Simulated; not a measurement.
# Lattice dynamics of ZnH2 (model cell, started as CdI2 type), part 3 of 3

How does ZnH2 (model cell, started as CdI2 type) vibrate, and is this structure a minimum?

DFT PBEsol, scalar-relativistic, plane waves, PAW.

So far. Step 4 (Tight relaxation): The largest force component left is 0.044 meV/Å and the pressure is -0.002 GPa, within the tolerances set. The cell now holds 9.33 Å³/atom. Step 5 (Linear response at the zone centre): Before it was imposed, the acoustic sum rule was missed by 6.3e-6 eV/Å² and the charge sum rule by 0.0017 e. Small misses are needed for a sound result but don't prove that mesh and cutoff are converged. The relaxed cell has a = 2.737, c = 4.312 Å (conventional setting).

The structure was built from a prototype and need not be the compound's stable phase.

### Step 6. Response at finite wavevector

Stability and thermal properties need the whole zone. Linear response on a 3×3×2 q mesh gives force constants as far as a supercell of that size would, and the tensors from the zone-centre run are typed in so that the long-range dipole term is interpolated apart.

The input, input.yaml:

```yaml
crystal:
  lattice:
    - [2.7370947116, 0.0, 0.0]
    - [-1.3685473558, 2.3703935528, 0.0]
    - [0.0, 0.0, 4.3124488897]
  atoms:
    - { symbol: Zn, position: [0.0, 0.0, 0.0] }
    - { symbol: H, position: [0.3333333333, 0.6666666667, 0.2281829056] }
    - { symbol: H, position: [0.6666666667, 0.3333333333, 0.7718170944] }
kpoints:
  mp_grid: { grid: [12, 12, 6] }
hamiltonian:
  xc: pbesol
scf:
  occupations: { method: fixed }
output:
  eigenvalues: true
phonons:
  method: dfpt
  qmesh: [3, 3, 2]
  temperatures: { t_max: 1000, t_step: 50 }
  qpath:
    path:
      - [[0.0, 0.0, 0.0], [0.5, 0.0, 0.0], [0.33333333, 0.33333333, 0.0], [0.0, 0.0, 0.0], [0.0, 0.0, 0.5], [0.5, 0.0, 0.5], [0.33333333, 0.33333333, 0.5], [0.0, 0.0, 0.5]]
      - [[0.5, 0.0, 0.5], [0.5, 0.0, 0.0]]
      - [[0.33333333, 0.33333333, 0.5], [0.33333333, 0.33333333, 0.0]]
    npoints: 10
  non_analytic_term:
    high_frequency_dielectric_tensor: [[9.0778, 0.0, 0.0], [0.0, 9.0778, 0.0], [0.0, 0.0, 3.833]]
    born_effective_charges:
      - { species: Zn, tensor: [[2.4783, 0.0, 0.0], [0.0, 2.4783, 0.0], [0.0, 0.0, 0.7155]] }
      - { species: H, tensor: [[-1.2391, 0.0, 0.0], [0.0, -1.2391, 0.0], [0.0, 0.0, -0.3577]] }
      - { species: H, tensor: [[-1.2391, 0.0, 0.0], [0.0, -1.2391, 0.0], [0.0, 0.0, -0.3577]] }
    source: "zone-centre run at this cell"
```

The run is started by

```bash
$ dft run input.yaml --threads 4 --pin off --max-ram 7168MiB --backend cpu --events-out ev --progress --plain --runs-dir out
```

Numbers of over 12 decimals in the logs are rounded to 6 here.

The log of the run:

```text
Warning: phonons: the dynamical matrix that this run interpolates holds no multipole term above the dipole-dipole one, and a site of this crystal is no centre of inversion, so its interpolated transverse optical and acoustic branches and sound speeds can stay off near Gamma, and the density of states and the thermodynamics with them. What a run solves at a wave vector of phonons.qpoints, Gamma apart, where the deck admits one, is free of this, and under fd what a larger phonons.supercell samples
[...]
Crystal: 3 atoms, lattice volume = 27.979 Å³
Basis set: ecut = 420 eV, 537 PW (Γ), exchange–correlation on 40×40×60 points (8 copies of the dense FFT grid, shifted against one another)
Bands: 11, of which v1, the nominal top of the filled ones, is band 7 counted from 1 (6 counted from 0)
Symmetry: 12 space group operations
k-points: 100 of 864
[...]
SCF iter   1: F=—  HF=-3311.408250 eV  |F-HF|=—  |Δ(HF+E_count)|=         —  Δρ=9.77e-3  dr2=1.35e-2  ethr=1.77e-3  ⟨swp⟩=4.8  Hψ=5647  notcnv=0  defer=190
[...]
SCF iter   8: F=-3311.404011 eV  HF=-3311.404011 eV  |F-HF|=0.00e0  |Δ(HF+E_count)|=  2.55e-11  Δρ=3.41e-8  dr2=2.53e-13  ethr=1.00e-12  ⟨swp⟩=6.8  Hψ=5994  notcnv=0
SCF 1 converged in 8 iterations: F = -3311.404011 eV  dr2 = 2.53e-13
[...]
NSCF: frozen V_eff on 100 k-points
[...]
DFPT response loops at q = (0, 0, 0) (fractional): preconditioner auto → none (the input reference at scf.mixing.eps_inf says where Resta's filter doesn't serve); β = 0.50; Broyden in place of MSR1
[...]
WARN: phonons: 21 modes above zero would be rigid motions if what is in doubt were free, and are counted in the zero-point energy, free energy, entropy and heat capacity. With what each adds to F at 1000 K, by the weight of its row in the mesh: 5.87 cm⁻¹ (-0.000 eV; rigid weight 1.000, of which rotation 0.000), 5.87 cm⁻¹ (-0.000 eV; rigid weight 1.000, of which rotation 0.000), 9.95 cm⁻¹ (-0.000 eV; rigid weight 1.000, of which rotation 0.000), 11.32 cm⁻¹ (-0.000 eV; rigid weight 1.000, of which rotation 0.000), 11.32 cm⁻¹ (-0.000 eV; rigid weight 1.000, of which rotation 0.000), 16.03 cm⁻¹ (-0.000 eV; [rest of the remark cut]
SCF converged after 8 iterations
Free energy (F): -3311.404011 eV
[...]
Internal energy: -3311.404011 eV  (E = F + TS)
E sigma→0 (E₀):  -3311.404011 eV
Fermi energy:    4.302212 eV
[...]
--- Band table (eV; the first three rows and the last of 100) ---
  k-point 0: bands = [... 3 lower, -2.3100, -1.8555, -1.8555, 0.9784, 8.2918, 18.0669, 19.3689, 21.9201]
  k-point 1: bands = [... 3 lower, -2.3054, -1.8561, -1.8561, 0.4576, 9.2473, 17.9686, 19.1346, 22.0175]
  k-point 2: bands = [... 3 lower, -2.1941, -1.8574, -1.8574, -0.4871, 11.5037, 16.8106, 19.0795, 22.2312]
  k-point 99: bands = [... 3 lower, -2.2486, -1.8965, 2.9803, 2.9803, 6.8053, 9.8311, 9.8311, 10.0693]
--- Phonons (Γ-DFPT): 4 representative perturbations + reference (Σ response iterations 15) ---
  ASR residual: 6.341e-6 → 0.000e0 eV/Å²; symmetrization residual: 1.474e-7 eV/Å²
  ASR residual per site (eV/Å²): 6.34e-6 9.61e-7 9.61e-7
  Γ frequencies (cm⁻¹): 0.00 0.00 0.00 417.03 417.03 932.82 989.34 989.34 1139.00
--- Phonons (arbitrary-q DFPT): 6 irreducible q on the 3×3×2 mesh ---
  q = [0.0000, 0.0000, 0.0000] (star 1, of the zone-centre solve; hermiticity 4.71e-8, symmetrization 7.98e-13): -0.00 -0.00 0.00 417.03 417.03 932.82 989.34 989.34 1139.00
  q = [0.0000, 0.0000, -0.5000] (star 1, 4 solved perturbations in 684 linear systems a pass and spin channel, the states on 242 of 864 k-point pairs; hermiticity 2.71e-8, symmetrization 3.71e-13): 24.65 24.65 44.49 455.17 455.17 986.47 986.47 1006.40 1137.06
  q = [0.0000, 0.3333, 0.0000] (star 6, 6 solved perturbations on 468 of 864 k-point pairs; hermiticity 3.24e-8, symmetrization 5.31e-13): 52.67 64.32 193.09 535.94 799.84 964.83 978.04 1071.78 1115.24
[...]
sum rule: each row above includes the acoustic sum rule's correction from the zone centre's row sums; it moved no ω² by more than (0.51 cm⁻¹)²
  mesh force constants: q→R imaginary residual 0.00e0; ASR residual 6.341e-6 → 0.000e0 eV/Å²; symmetrization residual 1.776e-15 eV/Å²
  interpolated dispersion: 94 rows × 9 modes
  density of states and harmonic sums: on the 27×27×14 q-mesh, interpolated from the force constants of a 3×3×2 supercell (with the dipole–dipole term of supplied tensors)
  largest difference from the sums on the solved wave vectors: F 8.42e-2 eV, S 1.12e-4 and C_V 2.61e-5 eV/K
  zero-point energy: 0.358255 eV/cell   skipped modes (ω ≤ 0): 78, of them read as no rigid motion or as one in doubt: 75 (7.858e-2 modes/cell left out, lowest -28.13 cm⁻¹)   rigid motions above zero, counted: 21   left out of the sums: 8.76e-3 of the cell's modes: C_V's classical limit lies that fraction below 3 k_B per atom; for a crystal, a wire or a layer, F and S can be off by more, and a phonons.interpolated_qmesh denser along its periods is the remedy for the sampling
```

It took 2.3 min on 4 threads of Arm Neoverse N1, shared host; peak memory 0.66 GiB.

Numbers from this step:

| Quantity | Value |
| --- | --- |
| sum-rule residual before enforcement | 6.34e-6 eV/Å² |
| lowest frequency on the path | -28.13 cm⁻¹ |
| highest frequency on the path or at a solved wavevector | 1139 cm⁻¹ |
| lowest mode on the q mesh (acoustic modes at Γ apart) | -28.13 cm⁻¹ |

Frequencies (cm⁻¹) solved at each irreducible wavevector; negative means imaginary. Frequencies by wavevector, by row:

```tsv
q in reciprocal lattice units	star	mode 1	mode 2	mode 3	mode 4	mode 5	mode 6	mode 7	mode 8	mode 9
0 0 0	1	0	0	0	417	417	932.8	989.3	989.3	1139
0 0 -0.5	1	24.6	24.6	44.5	455.2	455.2	986.5	986.5	1006	1137
0 0.3333 0	6	52.7	64.3	193.1	535.9	799.8	964.8	978	1072	1115
0 0.3333 -0.5	6	62.3	63.4	189.6	544.4	789.5	958.1	968.1	1078	1120
0.3333 0.3333 0	2	-28.1	163.5	163.5	721.7	721.7	940.3	1072	1072	1123
0.3333 0.3333 -0.5	2	-21.2	163.4	163.4	689.3	689.3	934.1	1084	1084	1118
```

Interpolated from a 3×3×2 q mesh, rough between the solved points, with the LO-TO term (at Γ the limit along the path; where Γ stands inside the path, tables give the limit on arrival). The phonon branches at the labelled points (cm⁻¹):

```tsv
point	branch 1	branch 2	branch 3	branch 4	branch 5	branch 6	branch 7	branch 8	branch 9
Γ	0	0	0	417	884	933	989	989	1139
halfway	45	56	168	515	806	958	963	1066	1118
M	32	85	210	551	844	922	1006	1075	1123
halfway	11	118	196	637	822	880	1043	1104	1108
K	-28	164	164	722	722	940	1072	1072	1123
halfway	31	90	173	631	791	820	1061	1064	1111
Γ	0	0	0	417	884	933	989	989	1139
halfway	18	18	32	436	436	988	988	1001	1138
A	25	25	44	455	455	986	986	1006	1137
halfway	43	68	166	532	799	921	955	1089	1120
L	44	87	206	551	815	936	994	1078	1124
halfway	28	120	193	616	807	866	1054	1100	1113
H	-21	163	163	689	689	934	1084	1084	1118
halfway	40	91	171	643	766	819	1040	1085	1114
A	25	25	44	455	455	986	986	1006	1137
jump to L	44	87	206	551	815	936	994	1078	1124
halfway	38	86	208	551	829	929	1000	1076	1123
M	32	85	210	551	844	922	1006	1075	1123
jump to H	-21	163	163	689	689	934	1084	1084	1118
halfway	-25	163	163	706	706	937	1078	1078	1120
K	-28	164	164	722	722	940	1072	1072	1123
```

The phonon branches as a text plot (rows in cm⁻¹):

```
   1115 |********************************************************
   1066 |  ******* *********       ** **************  ** ********
   1017 |**    ****       **** ****       **       **   *****
    969 |*******             *************           ****
    920 |****   **  ***      **     * *   **  ***     ** ********
    872 |**       **   *   ****      *      **   *   *
    823 |  *******      ***           *   ***     ***    ****
    774 |          **    *             ***   *     ***
    726 |            ****            *        * ***            **
    677 |          **    *                    ****    *      **
    628 |         *                 *        *     *
    580 |                 *                **       *
    531 |    *****                 *  *****          * * ****
    483 |  **              *       ***                **
    434 |**                 *******                     *
    385 |
    337 |
    288 |
    239 |
    191 |    ******** ****             ******** ****     ****
    142 |   *      ****** **          *      *****  **       ****
     93 | **   ****      ** *       **   ****     *** *  ****
     45 |*********      ******  *************    ************
     -4 |**       ******    *****            ****            ****
         Γ      M    K        Γ   A       L    H       A|L M|H  K
```

The phonon density of states has structure finer than the step of the table below, so its rows give means over 25 cm⁻¹, whole bins alone (the curve runs from -25 to 1145 cm⁻¹). Peaks (cm⁻¹: height): 35.0: 0.0348, 185.0: 0.0270, 555.0: 0.00966, 795.0: 0.0206, 1075.0: 0.0353, 1115.0: 0.0602.

Tetrahedra on a 27×27×14 mesh, mean over bins of 10 cm-1. Interpolated from a 3×3×2 q mesh, rough between the solved points. Phonon density of states against wavenumber; means over each step:

```tsv
wavenumber (cm⁻¹)	phonon density of states (1/cm⁻¹/cell)
0	0.00328
25	0.0211
50	0.0203
75	0.0143
100	0.0129
125	0.00866
150	0.00642
175	0.0145
200	0.0159
225	7.4e-4
250	0
275	0
300	0
325	0
350	0
375	0
400	3.0e-6
425	3.4e-4
450	0.00112
475	0.00173
500	0.00215
525	0.00326
550	0.00731
575	0.00553
600	0.00427
625	0.00385
650	0.00384
675	0.00431
700	0.00351
725	0.00226
750	0.00400
775	0.00657
800	0.0162
825	0.0132
850	0.00902
875	0.00925
900	0.00835
925	0.00690
950	0.00360
975	0.00727
1000	0.00782
1025	0.00838
1050	0.0128
1075	0.0289
1100	0.0268
1125	0.0266
```

The partial phonon density of states has structure finer than the step of the table below, so its rows give means over 50 cm⁻¹, whole bins alone (the curve runs from -38.1 to 1183 cm⁻¹). Peaks (cm⁻¹: height): H 553.3: 0.00818, 799.1: 0.0167, 1083.3: 0.0309, 1114.0: 0.0380; Zn 38.7: 0.0279, 192.3: 0.0205.

Phonopy on the run's constants, 21x21x13 mesh, Gaussian sigma 8.7 cm-1. Interpolated from a 3×3×2 q mesh, rough between the solved points. Table of partial phonon density of states by wavenumber; means over each step; values in 1/cm⁻¹/cell:

```tsv
wavenumber (cm⁻¹)	H	Zn
0	5.0e-5	0.00636
50	2.0e-4	0.0198
100	9.1e-5	0.0123
150	8.6e-5	0.00800
200	1.6e-4	0.0126
250	5.7e-7	5.9e-5
300	0	0
350	0	0
400	7.9e-5	1.2e-6
450	0.00110	2.3e-5
500	0.00223	3.7e-5
550	0.00582	3.8e-5
600	0.00429	2.3e-5
650	0.00394	2.3e-5
700	0.00355	1.9e-5
750	0.00393	2.1e-5
800	0.0134	1.0e-4
850	0.00996	6.3e-5
900	0.00812	5.1e-5
950	0.00529	1.7e-5
1000	0.00769	1.6e-5
1050	0.0151	4.0e-5
1100	0.0298	9.2e-5
1150	0.00514	1.4e-5
```

Symmetry leaves 6 wavevectors to solve. The lowest mode among them, the acoustic zeros apart, lies at q = (0.333, 0.333, 0) and is imaginary, 28.1i cm⁻¹, so the energy falls along it.

### Step 7. Isotope substitution, element H, natural mass 1.008 amu

An isotope changes the mass and not the force constants, so no new electronic calculation is needed; the shifts show which modes move this element.

The same force constants with the mass of H changed from 1.008 to 2.014 u (phonopy, no LO-TO term). Both lists are sorted by frequency; levels can cross, so a row need not hold one and the same mode. Modes under 3 cm⁻¹ are left out. Isotope shifts, by row:

```tsv
q	rank	natural mass (cm⁻¹)	changed mass (cm⁻¹)
0 0 0	4	417	299.4
0 0 0	5	417	299.4
0 0 0	6	932.8	669.7
0 0 0	7	989.3	699.9
0 0 0	8	989.3	699.9
0 0 0	9	1139	805.8
0 0 -0.5	1	24.65	24.37
0 0 -0.5	2	24.65	24.37
0 0 -0.5	3	44.49	43.88
0 0 -0.5	4	455.2	325.7
0 0 -0.5	5	455.2	325.7
0 0 -0.5	6	986.5	697.9
0 0 -0.5	7	986.5	697.9
0 0 -0.5	8	1006	721.8
0 0 -0.5	9	1137	804.4
0 0.3333 0	1	52.67	52.48
0 0.3333 0	2	64.32	64.08
0 0.3333 0	3	193.1	191.9
0 0.3333 0	4	535.9	380.5
0 0.3333 0	5	799.8	568.5
0 0.3333 0	6	964.8	684
0 0.3333 0	7	978	692
0 0.3333 0	8	1072	758.8
0 0.3333 0	9	1115	791
0 0.3333 -0.5	1	62.32	62.11
0 0.3333 -0.5	2	63.42	63.19
0 0.3333 -0.5	3	189.6	188.5
0 0.3333 -0.5	4	544.4	386.4
0 0.3333 -0.5	5	789.5	560.9
0 0.3333 -0.5	6	958.1	679.2
0 0.3333 -0.5	7	968.1	685
0 0.3333 -0.5	8	1078	762.7
0 0.3333 -0.5	9	1120	793.9
```

A mode of this element alone would shift by -29.26 %. The highest zone-centre frequency without the field goes from 1139.0 to 805.8 cm⁻¹ (-29.3 %). The product of the frequency ratios over all optical modes at Γ is 0.131; the product rule, (m/m′)^(3k/2) (M′/M)^(3/2) with k = 2 such atoms and M the mass of the cell, gives 0.131.

### Step 8. Another isotope, element Zn, natural mass 65.38 amu

The same for Zn, from 65.38 to 67.92 u.

A mode of this element alone would shift by -1.89 %. The highest zone-centre frequency without the field goes from 1139.0 to 1139.0 cm⁻¹ (+0.0 %). The product of the frequency ratios over all optical modes at Γ is 0.998; the product rule, (m/m′)^(3k/2) (M′/M)^(3/2) with k = 1 such atoms and M the mass of the cell, gives 0.998.

### Step 9. What came out

| Item | Value |
| --- | --- |
| space group after relaxation (within 0.01 Å) | P-3m1 |
| volume per atom | 9.33 Å³ |
| gap on the k-mesh | 1.80 eV |
| highest optical mode at the zone centre (no LO-TO term) | 1139 cm⁻¹ |
| top of the zone-centre spectrum with the field | 1139 cm⁻¹ |
| lowest optical zone-centre mode | 417 cm⁻¹ |
| mean high-frequency dielectric constant | 7.33 |
| mean static dielectric constant | 28.7 |
| largest Born charge (third of the trace) | 1.89 e |
| lowest mode on the q mesh (acoustic modes at Γ apart) | -28.1 cm⁻¹ |
| highest frequency on the path or at a solved wavevector | 1139 cm⁻¹ |
| imaginary modes on the 3×3×2 q mesh | yes |

Modes are clearly imaginary (beyond 10i cm⁻¹) at 2 of the 6 irreducible wavevectors, most at q = (0.333, 0.333, 0) (28.1i cm⁻¹), so this structure is not a minimum of the energy. Without the field, the optical modes at Γ span 417 to 1139 cm⁻¹. The highest mode in this list at Γ, 1139.0 cm⁻¹, is mostly motion of H (100 % of the kinetic energy). The macroscopic field leaves the top of the zone-centre spectrum where it is. Lattice motion raises the mean dielectric constant from 7.330 to 28.68. The strongest infrared line is at 417 cm⁻¹. Averaged over orientations, the strongest Raman line at 532 nm and 300 K is at 989 cm⁻¹. The tensors are the static, non-resonant ones, while 532 nm light (2.33 eV) lies above the computed gap. The q mesh stands for a supercell only 8.2 Å across, so branches between the solved wavevectors are rough. The program warns that the interpolation holds no quadrupole term, so branches close to Γ can be off in this crystal. The starting cell was built on a prototype and not taken from a measurement, so the phase need not exist. These are harmonic frequencies at zero temperature: anharmonic shifts, linewidths and thermal expansion are left out.

[Logs are printed without paths, hosts, clocks, repeated set-up lines and the standing remarks that a program may print on its own settings, such as how far it seeks lower states.]

[Hosts, paths, dates, database ids (printed as entryN), source tags and the programs' standing remarks are cut or masked in the printed files.]
